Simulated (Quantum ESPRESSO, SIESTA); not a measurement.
# Out-of-plane response of monoclinic ZrO2 under biaxial strain, QE, PBEsol

Calculated with Quantum ESPRESSO 7.5: PBEsol; plane waves, GBRV 1.5 ultrasoft, 50/300 Ry; k-mesh 4×4×4. The first two cell vectors are strained alike from typed lattice constants; the third vector's length and the atoms are relaxed. The typed cell isn't stress-free: at zero strain the reference's in-plane stress is -4.1 GPa, compression positive.

| in-plane strain (%) | 100 ln(c/c at zero strain) |
| --- | --- |
| -4 | ? |
| -3 | 2.498 |
| -2 | 1.634 |
| -1 | 0.828 |
| 0 | 0 |
| +1 | -0.78 |
| +2 | -1.997 |
| +3 | -2.72 |

**Question.** Fit a second-order form in the logarithmic strain to the rows given and extrapolate to the withheld row.

**Working.**

With u = ln[(1 + ε)/(1 + ε0)], counted from the row at ε0 = +0 % where y0 = 0, a second-order form y = y0 + a u + b u² makes v = (y − y0)/u a line in u.

| u | v |
| --- | --- |
| -0.0304592 | -82.0113 |
| -0.0202027 | -80.8802 |
| -0.0100503 | -82.3853 |
| 0.00995033 | -78.3894 |
| 0.0198026 | -100.845 |
| 0.0295588 | -92.0200 |

With n = 6: mean u = -2.3342e-4, mean v = -86.0886, Σ(u − ū)² = 0.0028015, Σ(u − ū)(v − v̄) = -0.65757. Slope b = -0.65757 / 0.0028015 = -234.72; intercept a = v̄ − b ū = -86.143.

At the withheld row u = -0.04082, v = a + b u = -76.56, and y = y0 + u v.

Prediction at -4: 3.125. The run gave 3.43, so the fit is low by 0.30 (8.9 % of the value).

The first-order term says that the third edge changes by -0.86 % for each per cent of in-plane stretch at ε0. The second-order term makes up 13 % of v at the withheld row. Among the rows given, the largest miss of the fit is at +2, by 0.20 (3.2 % of the range of the table).

Limits: The nuclei are static. The DFT runs use Fermi–Dirac occupations of width 0.01 eV, and energies are free energies. The rows don't follow a smooth parabola (r.m.s. departure 1.4 % of their range), so v is no line in u and the first-order term is poorly fixed; a kink, the k-mesh or scatter of the relaxations can each do this.

Wall times in the study that this comes from, which may hold more runs than are used here (Quantum ESPRESSO's pw.x, PBEsol, ZrO2, 12 atoms, k-mesh 4×4×4), all on 2 MPI ranks of Intel Xeon at 2.80GHz (Skylake/Cascade Lake), shared host:

| run | runs | wall time |
| --- | --- | --- |
| cell relaxation | 8 | 8.7 to 25 min each |
| SCF | 8 | 1.8 to 2.1 min each |

[Hosts, paths, dates, database ids (printed as entryN), source tags and the programs' standing remarks are cut or masked in the printed files.]
